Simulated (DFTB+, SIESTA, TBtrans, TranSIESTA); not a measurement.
# Transport through phenylene between two C chains, part 2 of 4

Which level of theory is enough for the transmission of phenylene between two C chains? The current runs along the third cell vector; the first and last atoms are layers of the leads.

SIESTA 5.4.2, TranSIESTA 5.4.2, TBtrans 5.4.2, DFTB+ 25.1 with libNEGF and DFTB+ 25.1; PBE, numerical atomic orbitals (DZP), PseudoDojo norm-conserving files converted to PSML; other levels are named step by step (the session's first sound run).

So far. Step 2 (Bulk run of the lead): SIESTA lists orbital radii in bohr. The longest on the lead's atoms, 5.44 bohr, is 2.88 Å, so two such orbitals overlap up to 5.75 Å; the nearest atoms of layers two apart are 8.96 Å apart. The projectors of the pseudopotentials let the Hamiltonian reach a little farther than the overlap.

### Step 3. Self-consistent junction, 0 V, case PBE, DZP

This step: PBE, numerical atomic orbitals (DZP), PseudoDojo norm-conserving files converted to PSML; open system by non-equilibrium Green functions (TranSIESTA 5.4.2).

The scattering region is made self-consistent with the leads attached; the density comes from a contour in the complex plane, and the charge is free to flow in or out.

Input file DEV.fdf:

```
SystemLabel DEV
NumberOfAtoms 26
NumberOfSpecies 2
%block ChemicalSpeciesLabel
  1 6 C
  2 1 H
%endblock ChemicalSpeciesLabel
LatticeConstant 1.0 Ang
%block LatticeVectors
  10.798181 0.000000 0.000000
  0.000000 9.000000 0.000000
  0.000000 0.000000 24.909652
%endblock LatticeVectors
AtomicCoordinatesFormat Ang
%block AtomicCoordinatesAndAtomicSpecies
  5.399090 4.500000 0.640000 1
  5.399090 4.500000 1.920000 1
  5.399090 4.500000 3.200000 1
  5.399090 4.500000 4.480000 1
  5.399090 4.500000 5.760000 1
  5.399090 4.500000 7.040000 1
  5.399090 4.500000 8.320000 1
  5.399090 4.500000 9.600000 1
  5.399091 4.500000 11.060000 1
  7.548181 4.500000 11.214048 2
  3.250000 4.500000 11.214048 2
  6.607045 4.500000 11.757413 1
  4.191136 4.500000 11.757413 1
  6.607045 4.500000 13.152239 1
  4.191136 4.500000 13.152239 1
  7.548181 4.500000 13.695604 2
  3.250000 4.500000 13.695604 2
  5.399091 4.500000 13.849652 1
  5.399090 4.500000 15.309652 1
  5.399090 4.500000 16.589652 1
  5.399090 4.500000 17.869652 1
  5.399090 4.500000 19.149652 1
  5.399090 4.500000 20.429652 1
  5.399090 4.500000 21.709652 1
  5.399090 4.500000 22.989652 1
  5.399090 4.500000 24.269652 1
%endblock AtomicCoordinatesAndAtomicSpecies
XC.Functional GGA
XC.Authors PBE
PAO.BasisSize DZP
PAO.EnergyShift 0.01 Ry
PAO.SplitNorm 0.15
Mesh.Cutoff 250 Ry
ElectronicTemperature 300 K
Spin non-polarized
MaxSCFIterations 200
SCF.MustConverge true
SCF.DM.Tolerance 0.002
SCF.H.Tolerance 0.03 eV
TS.SCF.DM.Tolerance 0.0001
TS.SCF.H.Tolerance 2.205e-04 Ry
SCF.Mixer.Method Pulay
SCF.Mixer.Weight 0.1
SCF.Mixer.History 10
WriteMullikenPop 1
%block kgrid.MonkhorstPack
  1 0 0 0.0
  0 1 0 0.0
  0 0 7 0.0
%endblock kgrid.MonkhorstPack
%block TS.Elecs
  Left
  Right
%endblock TS.Elecs
%block TS.Elec.Left
  HS ELEC.TSHS
  chemical-potential Left
  semi-inf-direction -A3
  electrode-position 1
  bulk true
  Eta 0.0001 eV
  Out-of-core true
  tbt.Out-of-core false
%endblock TS.Elec.Left
%block TS.Elec.Right
  HS ELEC.TSHS
  chemical-potential Right
  semi-inf-direction +A3
  electrode-position end -1
  bulk true
  Eta 0.0001 eV
  Out-of-core true
  tbt.Out-of-core false
%endblock TS.Elec.Right
%block TS.ChemPots
  Left
  Right
%endblock TS.ChemPots
%block TS.ChemPot.Left
  mu V/2
  contour.eq
    begin
      C-Left
      T-Left
    end
%endblock TS.ChemPot.Left
%block TS.Contour.C-Left
  part circle
  from -30.0 eV + V/2 to -10 kT + V/2
  points 25
  method g-legendre
%endblock TS.Contour.C-Left
%block TS.Contour.T-Left
  part tail
  from prev to inf
  points 10
  method g-fermi
%endblock TS.Contour.T-Left
%block TS.ChemPot.Right
  mu -V/2
  contour.eq
    begin
      C-Right
      T-Right
    end
%endblock TS.ChemPot.Right
%block TS.Contour.C-Right
  part circle
  from -30.0 eV - V/2 to -10 kT - V/2
  points 25
  method g-legendre
%endblock TS.Contour.C-Right
%block TS.Contour.T-Right
  part tail
  from prev to inf
  points 10
  method g-fermi
%endblock TS.Contour.T-Right
TS.Elecs.Neglect.Principal true
TS.Contours.Eq.Pole 2.5 eV
%block TS.Contours.nEq
  neq
%endblock TS.Contours.nEq
%block TS.Contour.nEq.neq
  part line
  from -|V|/2 - 5 kT to |V|/2 + 5 kT
  delta 0.02 eV
  method mid-rule
%endblock TS.Contour.nEq.neq
Diag.ParallelOverK true
SaveElectrostaticPotential true
DM.UseSaveDM true
SolutionMethod transiesta
TS.Voltage 0 eV
TS.SCF.dQ.Converge false
TS.Contours.nEq.Eta 0.005 eV
```

Command:

```console
OMP_NUM_THREADS=1 siesta DEV.fdf > dzp.scf0.out
```

The program printed:

```text
[set-up: chosen lines alone; mixer, timer, moment and ruler lines and repeats of a warning are left out throughout]
                           *  WELCOME TO SIESTA  *
reinit: Reading from file DEV.fdf
reinit: System Label: DEV
# WARNING: This information might be incomplete!
siesta: System type = chain
initatomlists: Number of atoms, orbitals, and projectors:     26   306   196
redata: Spin configuration                          = none
redata: Mesh Cutoff                                 =   250.0000 Ry
redata: Max. number of SCF Iter                     =      200
Total number of electrons:    92.000000
siesta: k-grid: Number of k-points = 4
ts: Voltage                                         =    0.0000 Volts
ts: Electronic temperature                          =  300.000000 K
ts: Solution method                                 =    BTD
ts:           >> Electrodes <<
ts: >> Left
ts:   Semi-infinite direction for electrode         = negative wrt. E3
ts:   Chemical shift                                =    0.000000 eV
ts:   Electronic temperature                        =  300.000000 K
ts:   Bulk H, S in electrode region                 =    T
ts: >> Right
ts:   Semi-infinite direction for electrode         = positive wrt. E3
ts:   Chemical shift                                =    0.000000 eV
ts:   Electronic temperature                        =  300.000000 K
ts:   Bulk H, S in electrode region                 =    T
ts:            >> Residual contour <<
ts:    Number of poles                              =   16
ts:          >> Equilibrium contour <<
 Left principal cell is perfect!
 Right principal cell is perfect!
Attempting to read DM, EDM from TSDE file... Failed...
Attempting to read DM from file... Failed...
transiesta: Initialization run using siesta
InitMesh: MESH = 108 x 90 x 240 = 2332800
InitMesh: Mesh cutoff (required, used) =   250.000   256.560 Ry
[...]
iscf     Eharris(eV)        E_KS(eV)     FreeEng(eV)     dDmax    Ef(eV) dHmax(eV)
   scf:    1    -3661.234297    -3638.149752    -3638.149753  1.942279 -6.180697  4.711788
   scf:    2    -3640.716489    -3639.672187    -3639.672189  0.040398 -6.025140  3.912748
   scf:    3    -3640.213242    -3639.945995    -3639.945997  0.008101 -5.938132  3.641055
   scf:    4    -3642.504242    -3641.551339    -3641.551348  0.091831 -4.891158  0.787318
   scf:    5    -3641.679076    -3641.628246    -3641.628257  0.014072 -4.748273  0.260045
   scf:    6    -3641.657012    -3641.647093    -3641.647105  0.005615 -4.708749  0.133163
   scf:    7    -3641.648908    -3641.648332    -3641.648344  0.002031 -4.735438  0.155193
   scf:    8    -3641.650932    -3641.649769    -3641.649781  0.001920 -4.728672  0.053797
   scf:    9    -3641.650415    -3641.650138    -3641.650150  0.001698 -4.739321  0.011439
SCF Convergence by DM+H criterion
max |DM_out - DM_in|         :     0.0016984829
max |H_out - H_in|      (eV) :     0.0114389462
SCF cycle converged after 9 iterations
[...]
*  WELCOME TO TRANSIESTA  *
[...]
transiesta: Charge distribution, target =     92.00000
Total charge                  [Q]  :     92.00000
Device                        [D]  :     42.35609
Left                          [E1] :    22.47141
Left                 / device [C1] :     1.55493
Right                         [E2] :    22.47141
Right                / device [C2] :     1.55493
Other                         [O]  :      1.59124
Excess charge                [dQ]  : -3.55271E-13
ts-q:         D        E1        C1        E2        C2         dQ
ts-q:    42.816    22.471     1.467    22.471     1.467  0.284E+00
[...]
iscf     Eharris(eV)        E_KS(eV)     FreeEng(eV)     dDmax    Ef(eV) dHmax(eV)
ts-scf:    1    -4879.670485    -4875.997608    -4875.997608  0.330717 -4.739321  2.447262
ts-q:    42.061    22.471     1.282    22.471     1.282 -0.840E+00
ts-scf:    2    -4831.849057    -4855.969813    -4855.969813  0.411721 -4.739321  5.618836
ts-q:    42.502    22.471     1.543    22.471     1.543  0.122E+00
ts-scf:    3    -4890.833437    -4874.432528    -4874.432528  0.409975 -4.739321  0.902757
ts-q:    42.374    22.471     1.537    22.471     1.537 -0.180E-01
ts-scf:    4    -4869.622991    -4872.073116    -4872.073116  0.083911 -4.739321  0.185898
ts-q:    42.382    22.471     1.536    22.471     1.536 -0.118E-01
ts-scf:    5    -4871.957297    -4872.014742    -4872.014742  0.009519 -4.739321  0.119828
ts-q:    42.371    22.471     1.549    22.471     1.549  0.271E-02
ts-scf:    6    -4872.634367    -4872.324270    -4872.324270  0.024134 -4.739321  0.107804
ts-q:    42.440    22.471     1.533    22.471     1.533  0.403E-01
ts-scf:    7    -4872.947009    -4872.639667    -4872.639667  0.054220 -4.739321  0.367105
ts-q:    42.415    22.471     1.535    22.471     1.535  0.191E-01
ts-scf:    8    -4872.050711    -4872.347803    -4872.347803  0.013240 -4.739321  0.192792
ts-q:    42.407    22.471     1.540    22.471     1.540  0.208E-01
ts-scf:    9    -4872.540674    -4872.444288    -4872.444288  0.009582 -4.739321  0.150499
ts-q:    42.395    22.471     1.547    22.471     1.547  0.226E-01
ts-scf:   10    -4872.706236    -4872.575566    -4872.575566  0.015360 -4.739321  0.120407
ts-q:    42.384    22.471     1.542    22.471     1.542  0.343E-02
ts-scf:   11    -4871.867465    -4872.223870    -4872.223870  0.007523 -4.739321  0.014890
ts-q:    42.387    22.471     1.543    22.471     1.543  0.741E-02
ts-scf:   12    -4872.370212    -4872.296674    -4872.296674  0.001866 -4.739321  0.013782
ts-q:    42.386    22.471     1.543    22.471     1.543  0.637E-02
ts-scf:   13    -4872.261557    -4872.279218    -4872.279218  0.000459 -4.739321  0.006682
ts-q:    42.386    22.471     1.543    22.471     1.543  0.597E-02
ts-scf:   14    -4872.258046    -4872.268673    -4872.268673  0.000343 -4.739321  0.003741
ts-q:    42.386    22.471     1.543    22.471     1.543  0.538E-02
ts-scf:   15    -4872.251465    -4872.260127    -4872.260127  0.000304 -4.739321  0.000649
ts-q:    42.386    22.471     1.543    22.471     1.543  0.547E-02
ts-scf:   16    -4872.262759    -4872.261434    -4872.261434  0.000051 -4.739321  0.000041
SCF Convergence by DM+H criterion
max |DM_out - DM_in|         :     0.0000507377
max |H_out - H_in|      (eV) :     0.0000414853
     Q(TS) - Q(dev)          :     0.0054735678
SCF cycle converged after 16 iterations
[...]
siesta: E_KS(eV) =            -3642.0464
[...]
Max    4.571904    constrained
[...]
Max    4.571904    constrained
[...]
transiesta: Charge distribution, target =     92.00000
Total charge                  [Q]  :     92.00547
Device                        [D]  :     42.38583
Left                          [E1] :    22.47141
Left                 / device [C1] :     1.54279
Right                         [E2] :    22.47141
Right                / device [C2] :     1.54279
Other                         [O]  :      1.59124
Excess charge                [dQ]  :  5.47357E-03
[...]
siesta: Final energy (eV):
siesta:  Band Struct. =   -1202.128482
siesta:       Kinetic =    2472.809077
siesta:       Hartree =    5781.370199
siesta:         Edftu =       0.000000
siesta:       Eso     =       0.000000
siesta:    Ext. field =       0.000000
siesta:         Exch. =   -1192.012806
siesta:         Corr. =    -108.741942
siesta:     Bulk bias =       0.000000
siesta:   Exch.-corr. =   -1300.754748
siesta:  Ion-electron =  -13813.303057
siesta:       Ion-ion =    3217.832162
siesta:       Ekinion =       0.000000
siesta: D3 dispersion =       0.000000
siesta:         Total =   -3642.046367
ts:         E-dN  =       0.000000
ts:     Band Stru =    -606.160344
ts:       Kinetic =    1180.335690
ts:      Ion-elec =  -13751.044737
ts:         Total =   -4872.261434
siesta:         Fermi =      -4.739321
siesta: Atomic forces (eV/Ang):
siesta:      1    0.000000    0.000000    2.023944
siesta:      2   -0.000000   -0.000000   -2.095451
siesta:      3    0.000000   -0.000000    2.261003
siesta:      4   -0.000000   -0.000000   -2.481066
siesta:      5   -0.000000   -0.000000    2.680426
siesta:      6   -0.000000    0.000000   -3.049414
siesta:      7    0.000000    0.000000    4.571903
siesta:      8    0.000006   -0.000000    0.479986
siesta:      9   -0.000037   -0.000000   -3.336508
siesta:     10    0.642859   -0.000000   -0.404235
siesta:     11   -0.642858    0.000000   -0.404237
siesta:     12    0.864933    0.000000    0.938295
siesta:     13   -0.864903   -0.000000    0.938293
siesta:     14    0.864932    0.000000   -0.938295
siesta:     15   -0.864903    0.000000   -0.938293
siesta:     16    0.642859   -0.000000    0.404235
siesta:     17   -0.642858    0.000000    0.404236
siesta:     18   -0.000037   -0.000000    3.336508
siesta:     19    0.000006   -0.000000   -0.479986
siesta:     20    0.000000    0.000000   -4.571904
siesta:     21   -0.000000   -0.000000    3.049414
siesta:     22   -0.000000    0.000000   -2.680426
siesta:     23   -0.000000   -0.000000    2.481066
siesta:     24    0.000000   -0.000000   -2.261003
siesta:     25   -0.000000    0.000000    2.095451
siesta:     26    0.000000   -0.000000   -2.023944
siesta: ----------------------------------------
siesta:    Tot   -0.000001   -0.000000   -0.000000
[...]
WARNING: BASIS_ENTHALPY and BASIS_HARRIS_ENTHALPY files are deprecated. They will be removed in future releases.
[...]
Mulliken Atomic Populations:
Atom #   charge [q] valence [e]  Species
     1    -0.003705    4.003705  C
     2    -0.004493    4.004493  C
     3    -0.005332    4.005332  C
     4    -0.003806    4.003806  C
     5    -0.007537    4.007537  C
     6    -0.013550    4.013550  C
     7    -0.016628    4.016628  C
     8    -0.013305    4.013305  C
     9     0.094690    3.905310  C
    10    -0.218123    1.218123  H
    11    -0.218123    1.218123  H
    12     0.203588    3.796412  C
    13     0.203588    3.796412  C
    14     0.203588    3.796412  C
    15     0.203588    3.796412  C
    16    -0.218123    1.218123  H
    17    -0.218123    1.218123  H
    18     0.094690    3.905310  C
    19    -0.013305    4.013305  C
    20    -0.016628    4.016628  C
    21    -0.013550    4.013550  C
    22    -0.007537    4.007537  C
    23    -0.003806    4.003806  C
    24    -0.005332    4.005332  C
    25    -0.004493    4.004493  C
    26    -0.003705    4.003705  C
--------------------
 Total    -0.005474
[...]
dhscf: Vacuum level (max, mean) =   -0.064018   -0.275006 eV
[...]
InitMesh               1       0.018       0.018     0.04
[...]
Job completed
Job completed
```

It took 43 s on 1 MPI rank of Intel Xeon 6975P-C (Granite Rapids), shared host; peak memory 0.52 GiB.

Numbers from this step:

| Item | Value |
| --- | --- |
| orbitals | 306 |
| excess charge of the open region | 0.00547 e |

The open region is not held to a fixed charge; it ends 0.0055 electron over neutrality, which is small. The largest force on an atom between the electrode layers and over 3 Å from them is 3.3 eV/Å, so this geometry lies far from its minimum at this level.

### Step 4. Transmission at zero bias, case PBE, DZP

This step: PBE, numerical atomic orbitals (DZP), PseudoDojo norm-conserving files converted to PSML; open system by non-equilibrium Green functions (TBtrans 5.4.2).

T(E) comes from the Green function of the saved Hamiltonian with both leads attached, energy by energy.

Input file TBT.fdf:

```
TS.Voltage 0 eV
%block TBT.k
  1 0 0 0.0
  0 1 0 0.0
  0 0 1 0.0
%endblock TBT.k
%block TBT.Contour.line
  from -2.0125 eV to 2.0125 eV
  delta 0.025 eV
  method mid-rule
%endblock TBT.Contour.line
TBT.T.Bulk true
TBT.DOS.Gf true
TBT.T.Eig 3
TBT.Elecs.Eta 0.0001 eV
TBT.DOS.A true
TBT.Current.Orb true
%include DEV.fdf
```

Command:

```console
OMP_NUM_THREADS=1 tbtrans TBT.fdf > dzp.tbt0.out
```

The program printed:

```text
[set-up: chosen lines alone; mixer, timer, moment and ruler lines and repeats of a warning are left out throughout]
                           *  WELCOME TO TBtrans  *
reinit: Reading from file TBT.fdf
reinit: System Label: DEV
tbt: Number of transport k-points = 1
tbt: Electronic temperature (reference)             =  300.0000 K
tbt: No applied bias
tbt:           >> Electrodes <<
tbt: >> Left
tbt:   Chemical shift                               =    0.000000 eV
tbt:   Electronic temperature                       =  300.000000 K
tbt:   Electrode self-energy imaginary Eta          =  0.1000E-03 eV
tbt: >> Right
tbt:   Chemical shift                               =    0.000000 eV
tbt:   Electronic temperature                       =  300.000000 K
tbt:   Electrode self-energy imaginary Eta          =  0.1000E-03 eV
ts:              >> TBtrans contour <<
 Left principal cell is perfect!
 Right principal cell is perfect!
Region (14): [A]-device
  [ 7 -- 20 ]
  [ 1 -- 6 ]
  [ 7 -- 13 ]
  [ 21 -- 26 ]
  [ 14 -- 20 ]
Region (2): [TRI] device region
tbt: [memory] sum of electrode and sparse: 1.949 MB
tbt: Estimated file size of DEV.TBT.nc: 12.714 MB
[...]
Currents (ensure entire Fermi function window):
Left -> Right, V [V] / I [A]:  0.00000     V /  0.00000     A
Left -> Right, V [V] / P [W]:  0.00000     V /  0.00000     W
```

The job ended after 6.1 s (1 MPI rank; peak memory 0.18 GiB).

This step gave:

- transmission at the Fermi level: 0.5058
- open channels of the lead: 2.000
- conductance: 0.5059 G₀
- thermopower: -0.7275 μV/K

One spin. Transmission against energy, zero at the Fermi level:

```tsv
energy (eV)	transmission
-2.000	0.588
-1.900	0.574
-1.800	0.561
-1.700	0.549
-1.600	0.539
-1.500	0.529
-1.400	0.521
-1.300	0.514
-1.200	0.508
-1.100	0.503
-1.000	0.499
-0.900	0.496
-0.800	0.494
-0.700	0.492
-0.600	0.492
-0.500	0.492
-0.400	0.493
-0.300	0.495
-0.200	0.498
-0.100	0.501
0.000	0.506
0.100	0.511
0.200	0.518
0.300	0.525
0.400	0.534
0.500	0.543
0.600	0.553
0.700	0.565
0.800	0.578
0.900	0.592
1.000	0.607
1.100	0.624
1.200	0.642
1.300	0.661
1.400	0.681
1.500	0.703
1.600	0.725
1.700	0.749
1.800	0.774
1.900	0.799
2.000	0.825
```

Mulliken DOS an atom, one spin over height of the atomic layer and energy from the Fermi level.

Ten even steps from '0' (0.010 states/eV) to '9' (0.177 states/eV), each cell a mean:
```
26011062
26000062
17000071
17000071
17000071
18000081
08000080
08000080
08000080
09000090
09000090
19000091
19000091
19000091
29000092
29000092
39000093
49000094
59000095
59000095
69000096
79000097
```
Columns: height of the atomic layer (Å) from 8.32 to 16.6 (not evenly spaced); rows upwards: energy from the Fermi level (eV) from -2 to 2.

One spin. The open channels of the lead stays at 2.00 for energy from -2 to 2 eV.

One spin; device region. The density of states, device by energy, zero at the Fermi level; read off at these points:

```tsv
energy (eV)	density of states, device (states/eV)
-2.0	0.807
-1.9	0.790
-1.8	0.772
-1.7	0.755
-1.6	0.738
-1.5	0.721
-1.4	0.704
-1.3	0.688
-1.2	0.672
-1.1	0.657
-1.0	0.642
-0.9	0.628
-0.8	0.615
-0.7	0.602
-0.6	0.590
-0.5	0.579
-0.4	0.569
-0.3	0.559
-0.2	0.550
-0.1	0.543
0.0	0.536
0.1	0.529
0.2	0.524
0.3	0.520
0.4	0.516
0.5	0.514
0.6	0.512
0.7	0.511
0.8	0.511
0.9	0.512
1.0	0.514
1.1	0.517
1.2	0.520
1.3	0.524
1.4	0.529
1.5	0.535
1.6	0.541
1.7	0.547
1.8	0.554
1.9	0.562
2.0	0.569
```

Eigenchannel transmission against energy, zero at the Fermi level:

```tsv
energy (eV)	channel 1	channel 2
-2.000	0.585	0.00321
-1.800	0.557	0.00349
-1.600	0.535	0.00374
-1.400	0.517	0.00397
-1.200	0.504	0.00417
-1.000	0.495	0.00435
-0.800	0.489	0.00452
-0.600	0.487	0.00467
-0.400	0.488	0.00480
-0.200	0.493	0.00492
0.000	0.501	0.00504
0.200	0.513	0.00515
0.400	0.528	0.00526
0.600	0.548	0.00536
0.800	0.573	0.00546
1.000	0.602	0.00556
1.200	0.636	0.00566
1.400	0.675	0.00577
1.600	0.719	0.00588
1.800	0.768	0.00599
2.000	0.819	0.00612
```

The conductance is 0.506 G0. At the Fermi level one eigenchannel carries it, with T = 0.50. By hand: With G0 = 2e²/h = 77.48 µS, G = 0.506 × 77.48 µS = 39.2 µS, a resistance of 25.5 kΩ. Mott's formula S = −(π²k²T/3e) d ln T/dE has the factor 7.33 µV/K × eV at 300 K; T(−0.05 eV) = 0.5034 and T(+0.05 eV) = 0.5084 give a slope of 0.0992 per eV and S ≈ -0.727 µV/K, against -0.727 from the full integral. The shot noise follows from the channels: F = ΣT(1 − T)/ΣT = 0.255 / 0.506 = 0.50.

[end of part 2 of 4]

[Logs are printed without paths, hosts, clocks, repeated set-up lines and the standing remarks that a program may print on its own settings, such as how far it seeks lower states.]

[Hosts, paths, dates, database ids (printed as entryN), source tags and the programs' standing remarks are cut or masked in the printed files.]

[The hand estimate by Mott's formula is printed only where it lies within 25 % of the full integral.]
